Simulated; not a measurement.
```
Pd(110) / 4.0 Å vacuum / Pt(110): current against voltage
1.0
     2.75050    0.00000    0.00000
     0.00000    3.88980    0.00000
     0.00000    0.00000   62.55560
Pd Pt
17 17
Direct
  0.00000 0.00000 0.11190
  0.50000 0.50000 0.13388
  0.00000 0.00000 0.15587
  0.50000 0.50000 0.17785
  0.00000 0.00000 0.19984
  0.50000 0.50000 0.22182
  0.00000 0.00000 0.24381
  0.50000 0.50000 0.26579
  0.00000 0.00000 0.28778
  0.50000 0.50000 0.30976
  0.00000 0.00000 0.33175
  0.50000 0.50000 0.35373
  0.00000 0.00000 0.37571
  0.50000 0.50000 0.39770
  0.00000 0.00000 0.41968
  0.50000 0.50000 0.44167
  0.00000 0.00000 0.46365
  0.00000 0.00000 0.52760
  0.50000 0.50000 0.55013
  0.00000 0.00000 0.57266
  0.50000 0.50000 0.59519
  0.00000 0.00000 0.61772
  0.50000 0.50000 0.64025
  0.00000 0.00000 0.66278
  0.50000 0.50000 0.68532
  0.00000 0.00000 0.70785
  0.50000 0.50000 0.73038
  0.00000 0.00000 0.75291
  0.50000 0.50000 0.77544
  0.00000 0.00000 0.79797
  0.50000 0.50000 0.82050
  0.00000 0.00000 0.84304
  0.50000 0.50000 0.86557
  0.00000 0.00000 0.88810
# method: plane-wave DFT, PBE, PAW files; density and current solved under bias between two reservoirs (Landauer), atoms on ideal sites; PAW set soft_1 (and 2 further levels or steps)
# program: unnamed code
# settings of one run: cutoff 420 eV, 7×5×1 k-mesh, Fermi-Dirac occupations, smearing width 0.1 eV, left face Pd(110), right face Pt(110), gap 4 A, plane to plane, PAW set soft 1
# cost: 2 runs, 2.9 h in all on 4 threads of Arm Neoverse V1, shared host (the runs of this entry)
# notes: The program’s warnings: xc potential rough in thin density. On every other k-point the current differs by up to 3.0 % (at 0.5 V), a sign, though no proof, that the mesh serves. Spin-orbit coupling is left out, which matters for Pt.
# conductance at 0 V: 3.1e14 S/m²
# current density at -1 V: -2.27e14 A/m²
# current density at -0.5 V: -1.18e14 A/m²
# current density at 0.5 V: 1.15e14 A/m²
# current density at 1 V: 2.12e14 A/m²
# voltage drop at 1 V: 0.944 V
```

[Logs are printed without paths, hosts, clocks, repeated set-up lines and the standing remarks that a program may print on its own settings, such as how far it seeks lower states.]

[Hosts, paths, dates, database ids (printed as entryN), source tags and the programs' standing remarks are cut or masked in the printed files.]
